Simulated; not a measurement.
# Photoemission of the MXene Zr3N2 with OH ends, part 2 of 4

Wanted: the XPS lines and the band structure of the MXene Zr3N2 with OH ends.

DFT, PBEsol, plane-wave PAW, default files, scalar-relativistic.

So far: The starting structure; Relaxation.

## Step 3: Layer-resolved bands, DOS and potential

This is the main run. States are solved along the surface zone's path and weighed by where they lie along the normal, since photoemission sees the top layers.

input.yaml

```yaml
crystal:
  lattice:
    - [3.2145247965, 0.0, 0.0]
    - [-1.6072623982, 2.7838601349, 0.0]
    - [0.0, 0.0, 24.26]
  atoms:
    - { symbol: H, position: [0.6666666667, 0.3333333333, 0.7007391972] }
    - { symbol: O, position: [0.6666666667, 0.3333333333, 0.6603209713] }
    - { symbol: Zr, position: [0.3333333333, 0.6666666667, 0.6049733171] }
    - { symbol: "N", position: [0.0, 0.0, 0.5548903317] }
    - { symbol: Zr, position: [0.6666666667, 0.3333333333, 0.5] }
    - { symbol: "N", position: [0.3333333333, 0.6666666667, 0.4451096683] }
    - { symbol: Zr, position: [0.0, 0.0, 0.3950266829] }
    - { symbol: O, position: [0.6666666667, 0.3333333333, 0.3396790287] }
    - { symbol: H, position: [0.6666666667, 0.3333333333, 0.2992608028] }
kpoints:
  mp_grid: { grid: [12, 12, 1] }
scf:
  occupations: { method: fermi_dirac, width: 0.05 }
  n_extra_bands: 9
hamiltonian:
  xc: pbesol
  pseudopotentials: { kind: paw }
output:
  forces: true
  write_potential: true
  volumetric_format: []
  efg: { contact_densities: true }
  dos:
    projected: true
    de: 0.05
    e_range: [-30, 12]
    method: { smearing: { sigma: 0.15, scheme: gaussian } }
  eigenstates:
    kpoints:
      - [0.33333333, 0.33333333, 0.0]
      - [0.31666667, 0.31666667, 0.0]
      - [0.3, 0.3, 0.0]
      - [0.28333333, 0.28333333, 0.0]
      - [0.26666667, 0.26666667, 0.0]
      - [0.25, 0.25, 0.0]
      # [... 40 more points ...]
      - [0.36666667, 0.26666667, 0.0]
      - [0.35, 0.3, 0.0]
    e_range: [-8.0, 4.0]
    unfold:
      supercell_matrix: [[1, 0, 0], [0, 1, 0], [0, 0, 1]]
      layers:
        axis: 3
        edges: [0.14427, 0.425804, 0.441674, 0.558326, 0.574196, 0.85573]
```

Started as:

```console
$ dft run input.yaml --threads 4 --pin off --max-ram 6144MiB --backend cpu --events-out ev --progress --plain --runs-dir out
```

Numbers of over 12 decimals in the logs are rounded to 6 here.

What it wrote:

```text
[...]
Zr: output.efg is read without spin–orbit coupling, which moves field gradients at and beside such atoms by some per cent and up to a factor of two; PAW files take it under magnetization.noncollinear and magnetization.spin_orbit
[...]
Crystal: 9 atoms, lattice volume = 217.098 Å³
Basis set: ecut = 420 eV, 4305 PW (Γ), exchange–correlation on 48×48×360 points (8 copies of the dense FFT grid, shifted against one another)
Bands: 39, of which v1, the nominal top of the filled ones, is band 30 counted from 1 (29 counted from 0)
Symmetry: 12 space group operations
[...]
k-points: 19 of 144
[...]
SCF iter   1: F=—  HF=-14306.309347 eV  |F-HF|=—  |Δ(HF+E_count)|=         —  Δρ=7.16e-3  dr2=1.51e-1  ethr=1.77e-3  ⟨swp⟩=7.5  Hψ=3405  notcnv=0  defer=1
[...]
SCF iter  11: F=-14306.287890 eV  HF=-14306.287890 eV  |F-HF|=3.79e-9  |Δ(HF+E_count)|=   1.03e-7  Δρ=1.49e-6  dr2=8.21e-9  ethr=1.67e-10  ⟨swp⟩=18.9  Hψ=5930  notcnv=0
SCF 1 converged in 11 iterations: F = -14306.287890 eV  dr2 = 8.21e-9
[...]
NSCF: frozen V_eff on 48 k-points
[...]
SCF converged after 11 iterations
Free energy (F): -14306.287890 eV
[...]
Internal energy: -14306.269503 eV  (E = F + TS)
E sigma→0 (E₀):  -14306.278697 eV
Entropy (-TS):   -0.018387 eV (-2.043 meV/atom)
Fermi energy:    5.002353 eV
[...]
--- Forces (eV/Å), atoms counted from 1 ---
  atom   1  H     -0.00000000    -0.00000000    -0.01402267
  atom   2  O     -0.00000000    -0.00000000     0.01723742
  atom   3  Zr     0.00000000     0.00000000    -0.00142318
  atom   4  N     -0.00000000    -0.00000000    -0.00112889
  atom   5  Zr    -0.00000000    -0.00000000     0.00000000
  atom   6  N      0.00000000     0.00000000     0.00112889
  atom   7  Zr    -0.00000000     0.00000000     0.00142318
  atom   8  O      0.00000000     0.00000000    -0.01723742
  atom   9  H      0.00000000     0.00000000     0.01402267
  max |Σ_I F_I| component: 9.69e-18 eV/Å
--- PAW observables at the nuclei: V_zz in 10²¹ V/m², potentials from the cell's mean, atoms counted from 1 ---
  atom   1  H  V_zz =    +4.050454   η = 0.0000   by run symmetry: allowed
            electrostatic potential = -34.477380 V   contact ρ = 2.893648 e/Å³
  atom   2  O  V_zz =   +12.114181   η = 0.0000   by run symmetry: allowed
            electrostatic potential = -616.191861 V   contact ρ = 2141.625609 e/Å³
  atom   3  Zr V_zz =    +0.132305   η = 0.0000   by run symmetry: allowed
            electrostatic potential = -5917.379335 V   contact ρ = 489705.702335 e/Å³
  atom   4  N  V_zz =    +0.134626   η = 0.0000   by run symmetry: allowed
            electrostatic potential = -509.568146 V   contact ρ = 1404.706473 e/Å³
  atom   5  Zr V_zz =    -0.010834   η = 0.0000   by run symmetry: allowed
            electrostatic potential = -5917.838511 V   contact ρ = 489705.759653 e/Å³
  atom   6  N  V_zz =    +0.134626   η = 0.0000   by run symmetry: allowed
            electrostatic potential = -509.568146 V   contact ρ = 1404.706473 e/Å³
  atom   7  Zr V_zz =    +0.132305   η = 0.0000   by run symmetry: allowed
            electrostatic potential = -5917.379335 V   contact ρ = 489705.702335 e/Å³
  atom   8  O  V_zz =   +12.114181   η = 0.0000   by run symmetry: allowed
            electrostatic potential = -616.191861 V   contact ρ = 2141.625609 e/Å³
  atom   9  H  V_zz =    +4.050454   η = 0.0000   by run symmetry: allowed
            electrostatic potential = -34.477380 V   contact ρ = 2.893648 e/Å³
--- Band table (eV; the first three rows and the last of 19) ---
  k-point 0: bands = [... 26 lower, 1.1570, 1.1570, 4.4953, 4.7492, 4.7492, 4.8214, 4.8466, 5.5805, ... 5 higher]
  k-point 1: bands = [... 26 lower, 0.8195, 1.0618, 4.3198, 4.6215, 4.9008, 4.9224, 5.0278, 5.6318, ... 5 higher]
  k-point 2: bands = [... 26 lower, 0.4675, 0.8790, 3.5999, 4.8657, 5.1081, 5.3519, 5.4044, 5.4641, ... 5 higher]
  k-point 18: bands = [... 26 lower, -0.0811, -0.0811, 5.4127, 5.4689, 5.4689, 6.0531, 6.6344, 6.6344, ... 5 higher]
```

The job ended after 9.6 s (4 threads of Arm Neoverse V2, shared host; peak memory 0.74 GiB).

Numbers from this step:

```
zero of energy                                 : Fermi level
share of occupied states in no projected shell : 0.0061 of the occupied states in the window
DOS at the Fermi level                         : 2.264 states/eV/cell
```

A(k,E), total over k along the path and E. Zero: Fermi level.

Ten even steps from '0' (0.10 eV⁻¹) to '9' (5.28 eV⁻¹), each cell a mean:
```
321123233246464234577532235443
441113323322322344554100001434
443222455556665435531000000154
522334567654444676410000000136
341111124676667863100000001112
024210012369996422221111121010
001343333332223200001111100110
000012322100000210000000000100
000000000000000011000000001000
000000000000000001200000011000
000000000000000000121000110000
000000000000000000001222200000
000000000001211000000111000000
000000001234444321112222100000
011111235553234544333333331111
555666665445654555555555566655
999987665443334345666555567899
233334666643334666443333445432
345666557888888877766666654443
875445654333433334543222333468
555554322222222222344211123555
111110000000000000012333333211
```
Columns: k along the path (Å⁻¹) from 0 to 3.08; rows upwards: E (eV) from -7.7 to 2.03.

A(k,E), top over k along the path and E. Zero: Fermi level.

Values in eV⁻¹, 12 rows by 16 columns, each cell a mean:
```
0.75 0.30 0.59 0.66 0.62 0.54 0.62 0.60 0.63 0.95 1.21 0.67 0.30 0.35 0.71 0.80
0.77 0.66 0.62 1.05 1.19 1.07 1.08 1.06 0.96 1.12 0.59 0.11 0.06 0.07 0.26 0.85
0.48 0.36 0.32 0.43 0.84 1.24 1.29 1.30 1.31 0.71 0.24 0.10 0.08 0.16 0.33 0.34
0.08 0.34 0.45 0.39 0.45 0.56 0.59 0.56 0.31 0.17 0.25 0.29 0.29 0.23 0.14 0.12
0.03 0.05 0.12 0.21 0.17 0.10 0.09 0.09 0.19 0.16 0.06 0.05 0.05 0.06 0.17 0.04
0.03 0.03 0.04 0.05 0.05 0.05 0.06 0.06 0.06 0.15 0.20 0.09 0.06 0.17 0.06 0.03
0.03 0.04 0.04 0.05 0.06 0.08 0.13 0.10 0.07 0.06 0.11 0.22 0.24 0.11 0.04 0.03
0.07 0.08 0.09 0.14 0.27 0.43 0.42 0.44 0.34 0.25 0.23 0.24 0.26 0.17 0.09 0.07
0.56 0.57 0.59 0.59 0.56 0.57 0.69 0.62 0.57 0.57 0.57 0.56 0.55 0.56 0.54 0.56
0.45 0.54 0.73 0.98 1.07 1.00 0.80 0.91 1.06 0.94 0.77 0.67 0.63 0.73 0.70 0.47
1.22 1.10 1.02 1.11 1.07 1.00 1.08 1.02 1.00 1.12 0.94 0.83 0.84 0.80 0.89 1.20
0.74 0.77 0.66 0.34 0.24 0.23 0.20 0.21 0.24 0.29 0.61 0.70 0.60 0.68 0.81 0.75
```
Columns: k along the path (Å⁻¹) from 0 to 3.08; rows upwards: E (eV) from -7.7 to 2.03.

A(k,E), middle over k along the path and E. Zero: Fermi level.

Ten even steps from '_' (0.04 eV⁻¹) to '@' (2.59 eV⁻¹), each cell a mean:
```
__....______..::......::..::........::==--::::::::::--....__
....__________......____..______....::::..__________..::....
::..____________::::..............::::..______________..--::
==..____..........::::..::....::--::..__________________..==
::--..____________..::::--::----::..______________________..
__..--..________..::--++++++--::..______________________..__
____..----::::::::--::......::..____________________________
________..::::::::..__________....____________________..____
________________________________....________________..______
__________________________________....______________..______
______________________________________::..________..________
________________________________________..::::::..__________
______________________......________________....____________
________________..::--==------::::......::::::::..__________
__..........::--======::::::--==------::::::::::----........
++++++********++==----==++==--==++================++****++++
@@@@@@@@%%##**++==----::::::------==++++++++====++**##%%@@@@
::::::::::::--------::........--------::::::::::::------::::
::::::::::::::..::::::::::::::::::::--::::::::::::......::::
--::::....::::::........::..........::::................::--
__..........__........::::::..............____________....__
__________________________________________....__......______
```
Columns: k along the path (Å⁻¹) from 0 to 3.08; rows upwards: E (eV) from -7.7 to 2.03.

Peaks of A(k,E) at the labelled points: for each region the eleven nearest the zero at most, each over 6 % of that point's highest, less those above the energy where the solved bands run out; weight and spread sum the levels within three half widths or 0.3 eV, so near peaks share levels. Peaks of the spectral function, the first 40 of 64 rows:

```
point  weight on  E (eV)  A (1/eV)  weight near the peak  rms spread of levels (eV)
    K      total   -6.92     4.488                     5                      0.203
    K      total   -6.64     5.036                     5                      0.203
    K      total   -5.18     6.511                     5                      0.104
    K      total    0.46     4.971                     4                      0.262
    K      total    1.04     2.453                     5                      0.521
    K      total    1.62     3.557                     3                      0.274
    K        top   -6.94     1.989                 1.891                      0.179
    K        top   -6.68     1.834                 1.891                      0.179
    K        top   -5.18     1.066                 0.806                      0.106
    K        top    0.46     1.303                 1.173                      0.289
    K        top    1.06     0.917                 1.698                      0.497
    K        top    1.62     1.388                 1.206                      0.275
    K     middle   -6.48     1.172                 0.824                      0.108
    K     middle   -5.16     3.218                  2.51                      0.105
    K     middle    0.46     1.894                 1.283                      0.162
    K     middle    1.62     0.432                 0.304                      0.272
    Γ      total    -6.9     2.147                     3                       0.29
    Γ      total   -6.22     5.091                     4                      0.113
    Γ      total    -4.9     4.554                     3                      0.073
    Γ      total   -3.84     3.441                     2                          0
    Γ      total   -0.22     6.835                     5                      0.125
    Γ      total    0.62     2.844                     3                      0.182
    Γ      total    0.96     3.942                     3                      0.182
    Γ      total     1.7     2.675                     2                      0.122
    Γ        top   -6.88     0.511                 0.883                      0.252
    Γ        top   -6.14     2.024                 1.591                      0.112
    Γ        top    -4.9     1.092                 0.707                      0.074
    Γ        top   -3.84     0.663                 0.372                          0
    Γ        top    -0.2     2.263                 1.625                      0.124
    Γ        top    0.96     1.546                 1.124                      0.169
    Γ        top    1.68     0.688                 0.446                       0.12
    Γ     middle   -6.92     0.855                 0.473                          0
    Γ     middle    -6.3     0.888                 0.546                      0.092
    Γ     middle    -4.9      1.83                 1.234                      0.073
    Γ     middle   -3.84     1.372                 0.807                          0
    Γ     middle   -0.26      1.98                 1.466                      0.118
    Γ     middle    0.58     0.652                 0.444                      0.184
    Γ     middle    1.66     0.572                  0.34                      0.072
    M      total   -7.42     2.095                     2                      0.209
    M      total   -6.26     4.454                     3                      0.084
```

The DOS has structure finer than the step of the table below, so its rows give means over 1 eV, whole bins alone (the curve runs from -30.0 to 1.82 eV). Peaks (eV: height): total -27.6: 14.9, -21.9: 12.3, -6.2: 10.1, -5.2: 11.0; O 2p -10.0: 6.91, -7.1: 3.19, -6.1: 6.59, -5.2: 1.47; Zr 4d -5.2: 2.59, -0.5: 2.65, 0.4: 3.29, 1.0: 2.81; N 2p -6.5: 1.60, -5.2: 6.27; Zr 5p* -21.9: 0.437, -5.1: 0.501, 0.5: 0.511, 1.2: 0.493.

* holds the states left over by the projection beside any projected weight of its own. The DOS by E, zero at the Fermi level; means over each step; 7 of 10 lines; values in states/eV/cell:

```
E (eV)    total     O 2p    Zr 4d     N 2p   Zr 5p*     H 1s    Zr 5s
   -29    0.343  0.00252  0.00355  0.00376        0  0.00115  0.00260
   -28     11.4   0.0602    0.120    0.164        0   0.0178    0.102
   -27     6.29  0.00941   0.0345   0.0619        0  0.00100   0.0173
   -26   1.8e-5        0        0        0        0        0        0
   -25        0        0        0        0        0        0        0
   -24        0        0        0        0        0        0        0
   -23        0        0        0        0        0        0        0
   -22     3.98   0.0790    0.166  0.00113    0.140    0.553    0.100
   -21   0.0245   4.9e-4  0.00127        0   8.1e-4  0.00344   2.4e-4
   -20        0        0        0        0        0        0        0
   -19        0        0        0        0        0        0        0
   -18        0        0        0        0        0        0        0
   -17        0        0        0        0        0        0        0
   -16    0.499  0.00154   0.0657   3.9e-4   0.0214  0.00148    0.104
   -15     3.48  0.00750    0.611  0.00298    0.193  0.00570    0.261
   -14   0.0166   6.4e-5  0.00230   1.4e-5  0.00100   7.0e-5   4.8e-4
   -13        0        0        0        0        0        0        0
   -12        0        0        0        0        0        0        0
   -11  0.00136   8.8e-4   9.7e-5   2.7e-5   2.7e-5   1.8e-4   8.5e-5
   -10     4.00     2.73    0.311   0.0293   0.0877    0.547    0.102
    -9  0.00328  0.00228   2.8e-4   1.1e-5   7.5e-5   4.5e-4   2.3e-5
    -8    0.392    0.175   0.0985   0.0765  0.00222   7.6e-4   0.0370
    -7     4.16     2.29    0.772    0.721   0.0516  0.00584    0.291
    -6     6.30     3.45     1.15     1.40   0.0977  0.00340    0.151
    -5     7.82    0.920     1.95     4.53    0.300  0.00988   0.0647
    -4     1.32    0.168    0.264    0.833   0.0398  0.00131  0.00465
    -3    0.442   0.0169    0.382   0.0328  0.00519  0.00294   4.1e-4
    -2    0.796   0.0295    0.658   0.0816   0.0130  0.00792  0.00108
    -1     1.34   0.0368     1.07    0.158   0.0328   0.0250  0.00873
     0     2.96   0.0981     1.91    0.265    0.265    0.275   0.0584
     1     3.35    0.131     2.12    0.202    0.390    0.325   0.0733
```

Simulated valence spectra by photon energy, shown to 13 eV, since a deeper line would dwarf them at some energies; the 100 % can be that line's tail at the edge; this run's widths, added to any smearing of the DOS itself: Gaussian 0.15 eV, Lorentzian 0.05 eV plus 0.03 an eV of depth. Table of intensity by binding energy, zero at the Fermi level; values in % of the maximum within 13 eV:

```
binding energy (eV)  21.2 eV  100 eV  600 eV  1486.7 eV  5414.7 eV
               -1.0    0.345   0.248   0.927       1.34       2.73
               -0.5    0.658   0.334    1.56       2.06       3.51
                0.0     14.5    3.53    29.4       34.2       40.3
                0.5     41.1    7.03    83.6       93.4       86.2
                1.0     10.9    1.98    22.8       25.6       23.8
                1.5     16.3    2.53    34.6       38.8       34.6
                2.0     11.9    2.18    24.9       27.9       25.2
                2.5     10.6    2.23    21.8       24.4       22.3
                3.0     6.21    1.73    12.6       14.3       14.1
                3.5     3.56    2.49    5.06       5.67       7.31
                4.0     16.0    12.4    14.2       14.0       15.0
                4.5     47.7    31.9    48.1       48.3       47.8
                5.0     91.7    62.0    92.1       92.3       90.9
                5.5     68.1    51.4    71.6       71.6       76.0
                6.0     66.0    88.0    74.2       65.4       71.0
                6.5        -    65.1    62.0       58.5       81.1
                7.0        -    52.6    50.2       48.6       77.5
                7.5        -    25.9    26.7       26.7       43.4
                8.0        -    6.52    7.60       8.30       14.9
                8.5        -    3.61    4.07       4.79       9.52
                9.0        -    4.88    4.83       5.50       10.8
                9.5        -    18.7    15.1       14.9       25.3
               10.0        -    68.0    51.7       48.7       80.7
               10.5        -    13.7    11.5       12.0       22.8
               11.0        -    3.68    4.17       5.26       11.6
               11.5        -    1.96    3.09       4.40       10.4
               12.0        -    1.42    2.97       4.48       10.9
               12.5        -    1.27    3.30       5.05       12.3
```

[end of part 2 of 4]

[Logs are printed without paths, hosts, clocks, repeated set-up lines and the standing remarks that a program may print on its own settings, such as how far it seeks lower states.]

[Hosts, paths, dates, database ids (printed as entryN), source tags and the programs' standing remarks are cut or masked in the printed files.]

[Maps of the electrostatic potential energy from the program leave out the sawtooth potential of an applied field or a dipole correction, so their vacuum need not be flat; work functions include it.]
